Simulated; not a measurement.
# Sc on Ta(110): change of the work function

Wanted: Δφ(θ) for Sc/Ta(110), starting from the shortbridge site.

Method: plane-wave DFT, PBE, built-in PAW, in the first sound run; inputs show where later runs differ.

This is a report of a sequence of runs, with most program output left out.

### 1. Set-up

The cell holds 4 atoms: 4 Ta. Its edges and angles: a = 2.867 Å, b = 2.867 Å, c = 25.022 Å, α = 90.0°, β = 90.0°, γ = 70.5°. Vacuum lies along c.

### 2. The clean slab

The bare slab comes first, as the zero from which every change is counted. The two lowest layers are held at bulk places and the upper ones relax. The dipole correction removes the false field that a one-sided slab makes across the periodic vacuum, so each face gets a flat vacuum level of its own.

The input, input.yaml:

```yaml
crystal:
  lattice:
    - [2.3405234457, -1.655, 0.0]
    - [2.3405234457, 1.655, 0.0]
    - [0.0, 0.0, 25.0215703372]
  atoms:
    - { symbol: Ta, position: [0.0, 0.0, 0.3596896549] }
    - { symbol: Ta, position: [0.5, 0.5, 0.453229885] }
    - { symbol: Ta, position: [0.0, 0.0, 0.546770115] }
    - { symbol: Ta, position: [0.5, 0.5, 0.6403103451] }
kpoints:
  mp_grid: { grid: [11, 11, 1] }
hamiltonian:
  xc: pbe
scf:
  occupations: { method: fermi_dirac, width: 0.1 }
  convergence: { dr2_threshold: 1.0e-08 }
efield:
  axis: 3
  dipole_correction: true
  ramp_position: 0.97
  ramp_width: 0.06
relax:
  f_tol: 0.02
  max_steps: 60
  constraints: [{ sites: [0, 1] }]
output:
  write_potential: true
  write_density: true
  volumetric_format: npy
```

On the command line:

```
> dft run input.yaml --threads 4 --pin off --max-ram 6144MiB --backend cpu --events-out ev --progress --plain --runs-dir out
```

Elapsed: 11 s, on 4 threads of AMD EPYC 9R45, shared host; peak memory 0.7 GiB; 21 s of CPU time.

The steps of the relaxation:

| step | energy less that of the first step (eV) | largest force component (eV/Å) |
| --- | --- | --- |
| 1 | 0.0000 | 0.4103 |
| 2 | 0.0235 | 0.8002 |
| 3 | -0.0193 | 0.0148 |

Relaxation step 2 was tried and not accepted.

The run keeps the 4 symmetry operations that it works with, so distortions that break them were not tested.

The atoms that moved most (Å):

| atom | dx | dy | dz | length |
| --- | --- | --- | --- | --- |
| Ta4 | 0.000 | 0.000 | -0.087 | 0.087 |

Final coordinates:

```xyz
4
Lattice="2.3405 -1.6550 0.0000 2.3405 1.6550 0.0000 0.0000 0.0000 25.0216" Properties=species:S:1:pos:R:3
Ta    0.0000    0.0000    9.0000
Ta    2.3405    0.0000   11.3405
Ta    0.0000    0.0000   13.6859
Ta    2.3405    0.0000   15.9349
```

This step gave:

- energy at zero smearing: -39726.7063 eV
- work function, upper face: 4.763 eV
- work function, lower face: 4.819 eV
- dipole along the normal: 0.002365 e·Å
- step between the vacuum levels: -0.05525 eV

Running mean over 2.341 Å of the planar mean; the ramp of the sawtooth is left out. The electron's electrostatic potential energy less the Fermi level by z:

| z (Å) | electron's electrostatic potential energy less the Fermi level (eV) |
| --- | --- |
| 4 | 4.82 |
| 5 | 4.80 |
| 6 | 4.62 |
| 7 | 2.96 |
| 8 | -5.20 |
| 9 | -10.1 |
| 10 | -10.0 |
| 11 | -9.98 |
| 12 | -9.95 |
| 13 | -9.95 |
| 14 | -10.3 |
| 15 | -10.9 |
| 16 | -10.1 |
| 17 | -4.59 |
| 18 | 3.16 |
| 19 | 4.60 |
| 20 | 4.75 |
| 21 | 4.76 |

The relaxation took 3 steps and lowered the energy by 0.019 eV; the largest force on the free atoms ends at 0.015 eV/Å.

The work function of the upper face is 4.76 eV.

### 3. Adsorbate added, coverage 0.25 ML

System of this step: Sc/Ta(110). The cell holds 17 atoms: 16 Ta and 1 Sc. Its edges and angles: a = 5.733 Å, b = 5.733 Å, c = 28.205 Å, α = 90.0°, β = 90.0°, γ = 70.5°. Vacuum lies along c.

The clean slab as it ended is repeated in the plane and the adsorbate is set on one face; the cell's size fixes the coverage, and the k-mesh shrinks with it to keep the sampling density about even. Adsorbate and upper layers relax, since the dipole depends on the height.

The input, input.yaml:

```yaml
crystal:
  lattice:
    - [4.6810468914, -3.31, 0.0]
    - [4.6810468914, 3.31, 0.0]
    - [0.0, 0.0, 28.2045765936]
  atoms:
    - { symbol: Ta, position: [0.0, 0.0, 0.3190971497] }
    - { symbol: Ta, position: [0.25, 0.25, 0.4020809676] }
    - { symbol: Ta, position: [0.0, 0.0, 0.4852358835] }
    - { symbol: Ta, position: [0.25, 0.25, 0.5649765194] }
    - { symbol: Ta, position: [0.0, 0.5, 0.3190971497] }
    - { symbol: Ta, position: [0.25, 0.75, 0.4020809676] }
    - { symbol: Ta, position: [0.0, 0.5, 0.4852358835] }
    - { symbol: Ta, position: [0.25, 0.75, 0.5649765194] }
    - { symbol: Ta, position: [0.5, 0.0, 0.3190971497] }
    - { symbol: Ta, position: [0.75, 0.25, 0.4020809676] }
    - { symbol: Ta, position: [0.5, 0.0, 0.4852358835] }
    - { symbol: Ta, position: [0.75, 0.25, 0.5649765194] }
    - { symbol: Ta, position: [0.5, 0.5, 0.3190971497] }
    - { symbol: Ta, position: [0.75, 0.75, 0.4020809676] }
    - { symbol: Ta, position: [0.5, 0.5, 0.4852358835] }
    - { symbol: Ta, position: [0.75, 0.75, 0.5649765194] }
    - { symbol: Sc, position: [0.0, 0.25, 0.6809028503] }
kpoints:
  mp_grid: { grid: [6, 6, 1] }
hamiltonian:
  xc: pbe
scf:
  occupations: { method: fermi_dirac, width: 0.1 }
  convergence: { dr2_threshold: 1.0e-08 }
efield:
  axis: 3
  dipole_correction: true
  ramp_position: 0.97
  ramp_width: 0.06
relax:
  f_tol: 0.02
  max_steps: 60
  constraints: [{ sites: [0, 1, 4, 5, 8, 9, 12, 13] }]
output:
  bader: true
  dos: { projected: true, e_range: [-8, 4] }
  write_potential: true
  write_density: true
  volumetric_format: npy
  elf: true
```

Elapsed: 3.6 min, on 4 threads; peak memory 3.9 GiB.

Relaxation path:

| step | energy less that of the first step (eV) | largest force component (eV/Å) |
| --- | --- | --- |
| 1 | 0.0000 | 2.0403 |
| 2 | -0.5340 | 2.2368 |
| 3 | -1.0198 | 2.1453 |
| 4 | -1.4242 | 1.6125 |
| 5 | -1.6749 | 0.9878 |
| 6 | -1.7583 | 0.3848 |
| 7 | -1.7861 | 0.0973 |
| 8 | -1.7886 | 0.0146 |

Forces are held to the 2 operations that the run works with; a distortion that breaks them can't arise in this run.

The atoms that moved most (Å):

| atom | dx | dy | dz | length |
| --- | --- | --- | --- | --- |
| Sc17 | 0.000 | 0.000 | -0.995 | 0.995 |
| Ta8 | 0.012 | 0.031 | 0.130 | 0.135 |
| Ta16 | -0.012 | -0.031 | 0.130 | 0.135 |
| Ta12 | -0.007 | -0.003 | -0.035 | 0.036 |
| Ta4 | 0.007 | 0.003 | -0.035 | 0.036 |
| Ta7 | 0.001 | 0.019 | -0.010 | 0.022 |
| Ta3 | -0.001 | -0.019 | -0.010 | 0.022 |
| Ta15 | 0.000 | 0.019 | -0.002 | 0.020 |

Final coordinates:

```xyz
17
Lattice="4.6810 -3.3100 0.0000 4.6810 3.3100 0.0000 0.0000 0.0000 28.2046" Properties=species:S:1:pos:R:3
Ta    0.0000    0.0000    9.0000
Ta    2.3405    0.0000   11.3405
Ta   -0.0006   -0.0193   13.6754
Ta    2.3476    0.0030   15.9001
Ta    2.3405    1.6550    9.0000
Ta    4.6810    1.6550   11.3405
Ta    2.3411    1.6743   13.6754
Ta    4.6930    1.6856   16.0654
Ta    2.3405   -1.6550    9.0000
Ta    4.6810   -1.6550   11.3405
Ta    2.3409   -1.6745   13.6843
Ta    4.6740   -1.6580   15.9001
Ta    4.6810    0.0000    9.0000
Ta    7.0216    0.0000   11.3405
Ta    4.6807    0.0195   13.6843
Ta    7.0096   -0.0306   16.0654
Sc    1.1703    0.8275   18.2091
```

This step gave:

```
energy at zero smearing        : -161042.4792 eV
work function, upper face      : 2.499 eV
work function, lower face      : 4.774 eV
dipole along the normal        : 0.3896 e·Å
step between the vacuum levels : -2.275 eV
```

Running mean over 2.341 Å of the planar mean; the ramp of the sawtooth is left out. Electron's electrostatic potential energy less the Fermi level against z:

| z (Å) | electron's electrostatic potential energy less the Fermi level (eV) |
| --- | --- |
| 4 | 4.77 |
| 5 | 4.76 |
| 6 | 4.58 |
| 7 | 2.93 |
| 8 | -5.20 |
| 9 | -10.1 |
| 10 | -10.0 |
| 11 | -9.98 |
| 12 | -9.99 |
| 13 | -10.0 |
| 14 | -10.2 |
| 15 | -10.4 |
| 16 | -10.1 |
| 17 | -6.38 |
| 18 | -0.606 |
| 19 | 0.473 |
| 20 | 1.98 |
| 21 | 2.42 |
| 22 | 2.49 |
| 23 | 2.50 |
| 24 | 2.50 |
| 25 | 2.50 |

The density of states has structure finer than the step of the table below, so its rows give means over 0.25 eV, whole bins alone (the curve runs from -8 to 1.71 eV). Peaks (eV: height): -1.590: 36.7, -1.410: 34.9, -1.320: 38.2, -1.080: 37.0, -0.780: 31.6, -0.360: 36.5, 0.570: 39.8.

Table of density of states by energy, zero at the Fermi level; means over each step:

| energy (eV) | density of states (states/eV a cell) |
| --- | --- |
| -7.75 | 0 |
| -7.50 | 0.209 |
| -7.25 | 0.888 |
| -7.00 | 0.867 |
| -6.75 | 0.947 |
| -6.50 | 0.950 |
| -6.25 | 1.77 |
| -6.00 | 2.32 |
| -5.75 | 2.42 |
| -5.50 | 2.41 |
| -5.25 | 1.48 |
| -5.00 | 3.34 |
| -4.75 | 4.34 |
| -4.50 | 4.83 |
| -4.25 | 6.60 |
| -4.00 | 10.2 |
| -3.75 | 10.8 |
| -3.50 | 10.2 |
| -3.25 | 15.0 |
| -3.00 | 18.3 |
| -2.75 | 15.3 |
| -2.50 | 11.1 |
| -2.25 | 10.2 |
| -2.00 | 7.66 |
| -1.75 | 12.9 |
| -1.50 | 31.8 |
| -1.25 | 30.2 |
| -1.00 | 25.8 |
| -0.75 | 24.2 |
| -0.50 | 25.7 |
| -0.25 | 27.1 |
| 0.00 | 22.8 |
| 0.25 | 20.2 |
| 0.50 | 19.9 |
| 0.75 | 14.6 |
| 1.00 | 11.9 |
| 1.25 | 14.4 |
| 1.50 | 16.1 |

Projected DOS per atom over height of the atomic layer and energy from the Fermi level. Layers: Ta4 Ta4 Ta4 Ta4 Sc from below.

Ten even steps from '_' (0.00 states/eV) to '@' (4.53 states/eV), each cell a mean:
```
..____..@@
........==
......::@@
--::..::++
==::------
==::::--..
==------..
::::------
..____..__
........__
::::::::__
........__
........__
__....____
__________
__________
__________
__________
__________
__________
__________
__________
```
Columns: height of the atomic layer (Å) from 9 to 18.2; rows upwards: energy from the Fermi level (eV) from -7.96 to 1.65.

Electrostatic potential energy in the ca plane at fractional y = 0.249, with atoms of Ta and Sc within 0.2 Å of it. With pseudopotentials it is smooth inside the atoms' cores, unlike the true potential.

Values in eV, 8 rows by 16 columns, each cell a mean:
```
  3  -2 -12   3   3   4  -8  -6 -16 -36  -1   6   7   7   8   8
  4 -22 -52  -4   5   1 -43 -35   0  -2   4   7   7   7   8   8
  4 -17 -43  -2   5   2 -36 -28   5   7   7   7   7   7   8   8
  3   2  -4   5   2   4  -2  -1   7   8   8   7   7   7   8   8
  3  -1 -11   3   3   4  -8  -6   7   8   8   7   7   7   8   8
  4 -22 -52  -4   5   1 -44 -35   4   5   6   7   7   7   8   8
  4 -16 -43  -2   5   2 -35 -27  -3  -8   3   6   7   7   8   8
  3   2  -4   5   2   4  -2  -1 -22 -45  -2   6   7   7   8   8
```
Columns run along c (16.0 Å, from fractional 0.32 to 0.89 of the cell; values clipped at the 3rd and 97th percentile), rows up along a (5.7 Å). Atoms in or near the plane, at fractional coordinates: Ta at (0.40, 0.25), Ta at (0.56, 0.25), Ta at (0.40, 0.75), Ta at (0.56, 0.75), Sc at (0.65, 0.00).

ELF in the ca plane at fractional y = 0.249, with atoms of Ta and Sc within 0.2 Å of it. It is the smooth field of the valence electrons, not physical close to the nuclei.

Values, 8 rows by 16 columns, each cell a mean:
```
0.39 0.32 0.37 0.40 0.34 0.42 0.35 0.36 0.39 0.60 0.19 0.32 0.17 0.02 0.00 0.00
0.43 0.44 0.51 0.36 0.41 0.38 0.50 0.52 0.21 0.15 0.09 0.19 0.08 0.01 0.00 0.00
0.42 0.40 0.57 0.34 0.39 0.40 0.53 0.49 0.26 0.24 0.12 0.07 0.02 0.00 0.00 0.00
0.40 0.35 0.29 0.46 0.34 0.43 0.31 0.28 0.31 0.25 0.10 0.02 0.00 0.00 0.00 0.00
0.39 0.32 0.37 0.40 0.33 0.41 0.35 0.30 0.29 0.26 0.11 0.03 0.01 0.00 0.00 0.00
0.43 0.45 0.51 0.36 0.41 0.40 0.51 0.52 0.26 0.18 0.11 0.09 0.03 0.00 0.00 0.00
0.42 0.40 0.57 0.34 0.39 0.38 0.52 0.49 0.22 0.28 0.10 0.23 0.10 0.01 0.00 0.00
0.40 0.35 0.30 0.46 0.34 0.44 0.33 0.38 0.44 0.54 0.24 0.34 0.19 0.02 0.00 0.00
```
Columns run along c (16.0 Å, from fractional 0.32 to 0.89 of the cell), rows up along a (5.7 Å). Atoms in or near the plane, at fractional coordinates: Ta at (0.40, 0.25), Ta at (0.56, 0.25), Ta at (0.40, 0.75), Ta at (0.56, 0.75), Sc at (0.65, 0.00).

Valence density in the ca plane at fractional y = 0.249, with atoms of Ta and Sc within 0.2 Å of it. It is the smooth field of the valence electrons, not physical close to the nuclei.

Ten even steps from '0' (0.0 e/Å³) to '9' (7.2 e/Å³), each cell a mean:
```
00000000000000000000000268610000000000000000
00000221000000000122100023100000000000000000
00002554100000001355310000000000000000000000
00003555200000001455510000000000000000000000
00002554100000001355310000000000000000000000
00000221000000000122100000000000000000000000
00000000000000000000000000000000000000000000
00000000000000000000000000000000000000000000
00000110000000000011000000000000000000000000
00001343100000000244200000000000000000000000
00003555200000001455410000000000000000000000
00003555200000001455410000000000000000000000
00001343100000000244200001000000000000000000
00000010000000000011000146410000000000000000
00000000000000000000000389720000000000000000
```
Columns run along c (16.0 Å, from fractional 0.32 to 0.89 of the cell), rows up along a (5.7 Å). Atoms in or near the plane, at fractional coordinates: Ta at (0.40, 0.25), Ta at (0.56, 0.25), Ta at (0.40, 0.75), Ta at (0.56, 0.75), Sc at (0.65, 0.00).

The relaxation took 8 steps and lowered the energy by 1.8 eV; the largest force on the free atoms ends at 0.015 eV/Å.

By hand: a sheet of dipoles makes a step −p/(ε₀A) in the electron's potential. With e/ε₀ = 180.95 V·Å, p = 0.3896 e·Å and A = 30.99 Å², that is −180.95 × (0.3896) / 30.99 = -2.275 eV, and the two vacuum levels of the run differ by -2.275 eV.

The covered face has 2.50 eV, -2.26 eV against the clean one; the bare back face has moved by -0.04 eV, a measure of how thin the slab is.

### 4. Adsorbate added, coverage 0.5 ML

System of this step: Sc/Ta(110). The cell holds 18 atoms: 16 Ta and 2 Sc. Cell: a = 5.733 Å, b = 5.733 Å, c = 28.205 Å, α = 90.0°, β = 90.0°, γ = 70.5°. Vacuum lies along c.

Another coverage, to see how the dipoles act on each other as their distance changes.

Changes to input.yaml since step 3:

```diff
@@ -23,2 +23,3 @@
     - { symbol: Sc, position: [0.0, 0.25, 0.6809028503] }
+    - { symbol: Sc, position: [0.5, 0.75, 0.6809028503] }
 kpoints:
@@ -45,2 +46 @@
   volumetric_format: npy
-  elf: true
```

Elapsed: 3.4 min, on 4 threads; peak memory 4 GiB; 13 min of CPU time.

Relaxation path:

| step | energy less that of the first step (eV) | largest force component (eV/Å) |
| --- | --- | --- |
| 1 | 0.0000 | 1.3176 |
| 2 | -0.7505 | 1.2536 |
| 3 | -1.2629 | 0.9896 |
| 4 | -1.5807 | 0.5389 |
| 5 | -1.7253 | 0.1981 |
| 6 | -1.7380 | 0.0206 |
| 7 | -1.7382 | 0.0007 |

The run keeps the 4 symmetry operations that it works with, so distortions that break them were not tested.

The atoms that moved most (Å):

| atom | dx | dy | dz | length |
| --- | --- | --- | --- | --- |
| Sc18 | 0.000 | 0.000 | -0.842 | 0.842 |
| Sc17 | 0.000 | 0.000 | -0.842 | 0.842 |
| Ta4 | -0.014 | -0.027 | 0.049 | 0.058 |
| Ta12 | 0.014 | 0.027 | 0.049 | 0.058 |
| Ta16 | -0.014 | -0.027 | 0.049 | 0.058 |
| Ta8 | 0.014 | 0.027 | 0.049 | 0.058 |

Numbers from this step:

| Item | Value |
| --- | --- |
| energy at zero smearing | -163178.0807 eV |
| work function, upper face | 3.010 eV |
| work function, lower face | 4.777 eV |
| dipole along the normal | 0.3027 e·Å |
| step between the vacuum levels | -1.767 eV |

Running mean over 2.341 Å of the planar mean; the ramp of the sawtooth is left out. Table of electron's electrostatic potential energy less the Fermi level by z:

| z (Å) | electron's electrostatic potential energy less the Fermi level (eV) |
| --- | --- |
| 4 | 4.78 |
| 5 | 4.76 |
| 6 | 4.59 |
| 7 | 2.93 |
| 8 | -5.20 |
| 9 | -10.1 |
| 10 | -10.0 |
| 11 | -9.99 |
| 12 | -9.97 |
| 13 | -9.98 |
| 14 | -10.2 |
| 15 | -10.4 |
| 16 | -10.1 |
| 17 | -7.08 |
| 18 | -3.22 |
| 19 | -2.34 |
| 20 | 1.19 |
| 21 | 2.69 |
| 22 | 2.96 |
| 23 | 3.00 |
| 24 | 3.01 |
| 25 | 3.01 |

The density of states has structure finer than the step of the table below, so its rows give means over 0.5 eV, whole bins alone (the curve runs from -8 to 1.65 eV). Peaks (eV: height): -1.62: 26.8, -1.56: 30.9, -1.29: 36.8, -1.08: 43.0, -0.81: 31.9, -0.39: 43.7, 0.27: 33.0.

Density of states against energy, zero at the Fermi level; means over each step:

| energy (eV) | density of states (states/eV a cell) |
| --- | --- |
| -7.5 | 0.372 |
| -7.0 | 0.873 |
| -6.5 | 1.13 |
| -6.0 | 2.22 |
| -5.5 | 2.22 |
| -5.0 | 3.63 |
| -4.5 | 5.25 |
| -4.0 | 10.1 |
| -3.5 | 10.9 |
| -3.0 | 17.3 |
| -2.5 | 13.5 |
| -2.0 | 10.4 |
| -1.5 | 26.2 |
| -1.0 | 26.7 |
| -0.5 | 28.8 |
| 0.0 | 26.4 |
| 0.5 | 19.5 |
| 1.0 | 15.3 |

Projected DOS per atom over height of the atomic layer and energy from the Fermi level. Layers: Ta4 Ta4 Ta4 Ta4 Sc2 from below.

Ten even steps from '0' (0.00 states/eV) to '9' (3.06 states/eV), each cell a mean:
```
21118
21116
21129
43339
64455
54342
65541
33452
11122
22232
33330
22220
12210
11110
00000
00000
00000
00000
00000
00000
00000
00000
```
Columns: height of the atomic layer (Å) from 9 to 18.4; rows upwards: energy from the Fermi level (eV) from -7.96 to 1.65.

The relaxation took 7 steps and lowered the energy by 1.7 eV; the largest force on the free atoms ends at 6.5e-4 eV/Å.

The covered face has 3.01 eV, -1.75 eV against the clean one; the bare back face has moved by -0.04 eV, a measure of how thin the slab is.

### 5. Work function against coverage

This step: plane-wave DFT, PBE, built-in PAW; work function against coverage.

The runs are now put side by side.

Numbers from this step:

```
work function of the clean face     : 4.763 eV
largest change of the work function : -2.264 eV
```

The work function of the covered face by coverage:

| coverage (adsorbates/nm²) | work function of the covered face (eV) |
| --- | --- |
| 0.00 | 4.76 |
| 3.23 | 2.50 |
| 6.45 | 3.01 |

The dipole per adsorbate comes from the change of the cell's dipole. Coverage, by row:

| coverage (1/nm²) | coverage (ML) | work function (eV) | change (eV) | dipole per adsorbate, positive end outwards (debye) | mean height of the added atoms over the highest substrate atom (Å) |
| --- | --- | --- | --- | --- | --- |
| 3.227 | 0.25 | 2.499 | -2.264 | 1.826 | 2.144 |
| 6.454 | 0.5 | 3.01 | -1.753 | 0.704 | 2.378 |

### 6. The 0.25 ML cell at another level of theory

This step: plane-wave DFT, PBE, JTH PAW.

System of this step: Sc/Ta(110). The cell holds 17 atoms: 16 Ta and 1 Sc. Its edges and angles: a = 5.733 Å, b = 5.733 Å, c = 28.205 Å, α = 90.0°, β = 90.0°, γ = 70.5°. Vacuum lies along c.

The geometry is kept and the functional is PBE; other changes against the main runs: JTH PAW files and cutoff 420 → n/a.

The input, input.yaml:

```yaml
crystal:
  lattice:
    - [4.6810468914, -3.31, 0.0]
    - [4.6810468914, 3.31, 0.0]
    - [0.0, 0.0, 28.2045765936]
  atoms:
    - { symbol: Ta, position: [0.0, 0.0, 0.3190971497] }
    - { symbol: Ta, position: [0.25, 0.25, 0.4020809676] }
    - { symbol: Ta, position: [0.002847691, -0.0029768358, 0.4848647954] }
    - { symbol: Ta, position: [0.2503074604, 0.2511994518, 0.563740738] }
    - { symbol: Ta, position: [0.0, 0.5, 0.3190971497] }
    - { symbol: Ta, position: [0.25, 0.75, 0.4020809676] }
    - { symbol: Ta, position: [-0.002847691, 0.5029768358, 0.4848647954] }
    - { symbol: Ta, position: [0.2466628611, 0.7558937806, 0.5696033432] }
    - { symbol: Ta, position: [0.5, 0.0, 0.3190971497] }
    - { symbol: Ta, position: [0.75, 0.25, 0.4020809676] }
    - { symbol: Ta, position: [0.5029767217, -0.0029042975, 0.4851815128] }
    - { symbol: Ta, position: [0.7496925396, 0.2488005482, 0.563740738] }
    - { symbol: Ta, position: [0.5, 0.5, 0.3190971497] }
    - { symbol: Ta, position: [0.75, 0.75, 0.4020809676] }
    - { symbol: Ta, position: [0.4970232783, 0.5029042975, 0.4851815128] }
    - { symbol: Ta, position: [0.7533371389, 0.7441062194, 0.5696033432] }
    - { symbol: Sc, position: [0.0, 0.25, 0.6456075831] }
kpoints:
  mp_grid: { grid: [6, 6, 1] }
hamiltonian:
  xc: pbe
  pseudopotentials: { kind: paw, source: jth }
scf:
  occupations: { method: fermi_dirac, width: 0.1 }
  convergence: { dr2_threshold: 1.0e-08 }
efield:
  axis: 3
  dipole_correction: true
  ramp_position: 0.97
  ramp_width: 0.06
output:
  write_potential: true
  write_density: true
  volumetric_format: npy
```

It took 1.1 s on 4 threads; peak memory 0.61 GiB.

The program refused the input before any cycle.

### 7. The 0.25 ML cell at another level of theory, functional PBEsol

This step: plane-wave DFT, PBEsol, built-in PAW.

The geometry is kept and the functional is PBEsol.

Changes to input.yaml since step 6:

```diff
@@ -26,4 +26,3 @@
 hamiltonian:
-  xc: pbe
-  pseudopotentials: { kind: paw, source: jth }
+  xc: pbesol
 scf:
```

Run time: 30 s. Hardware: 4 threads; peak memory 3.9 GiB.

Numbers from this step:

```
energy at zero smearing        : -159004.8420 eV
work function, upper face      : 2.536 eV
work function, lower face      : 4.864 eV
dipole along the normal        : 0.3986 e·Å
step between the vacuum levels : -2.327 eV
```

The work function comes to 2.54 eV, +0.04 eV from the first level.

(Part 1 of 2 ends here.)

[Logs are printed without paths, hosts, clocks, repeated set-up lines and the standing remarks that a program may print on its own settings, such as how far it seeks lower states.]

[Hosts, paths, dates, database ids (printed as entryN), source tags and the programs' standing remarks are cut or masked in the printed files.]

[Maps of the electrostatic potential energy from the program leave out the sawtooth potential of an applied field or a dipole correction, so their vacuum need not be flat; planar profiles and work functions include it.]

[The density of states shown here was stored with 400 of the rows of the run's finer table, so its peaks can read low, often by over a quarter, or be missed, and its means over a window can be off by a tenth or more.]
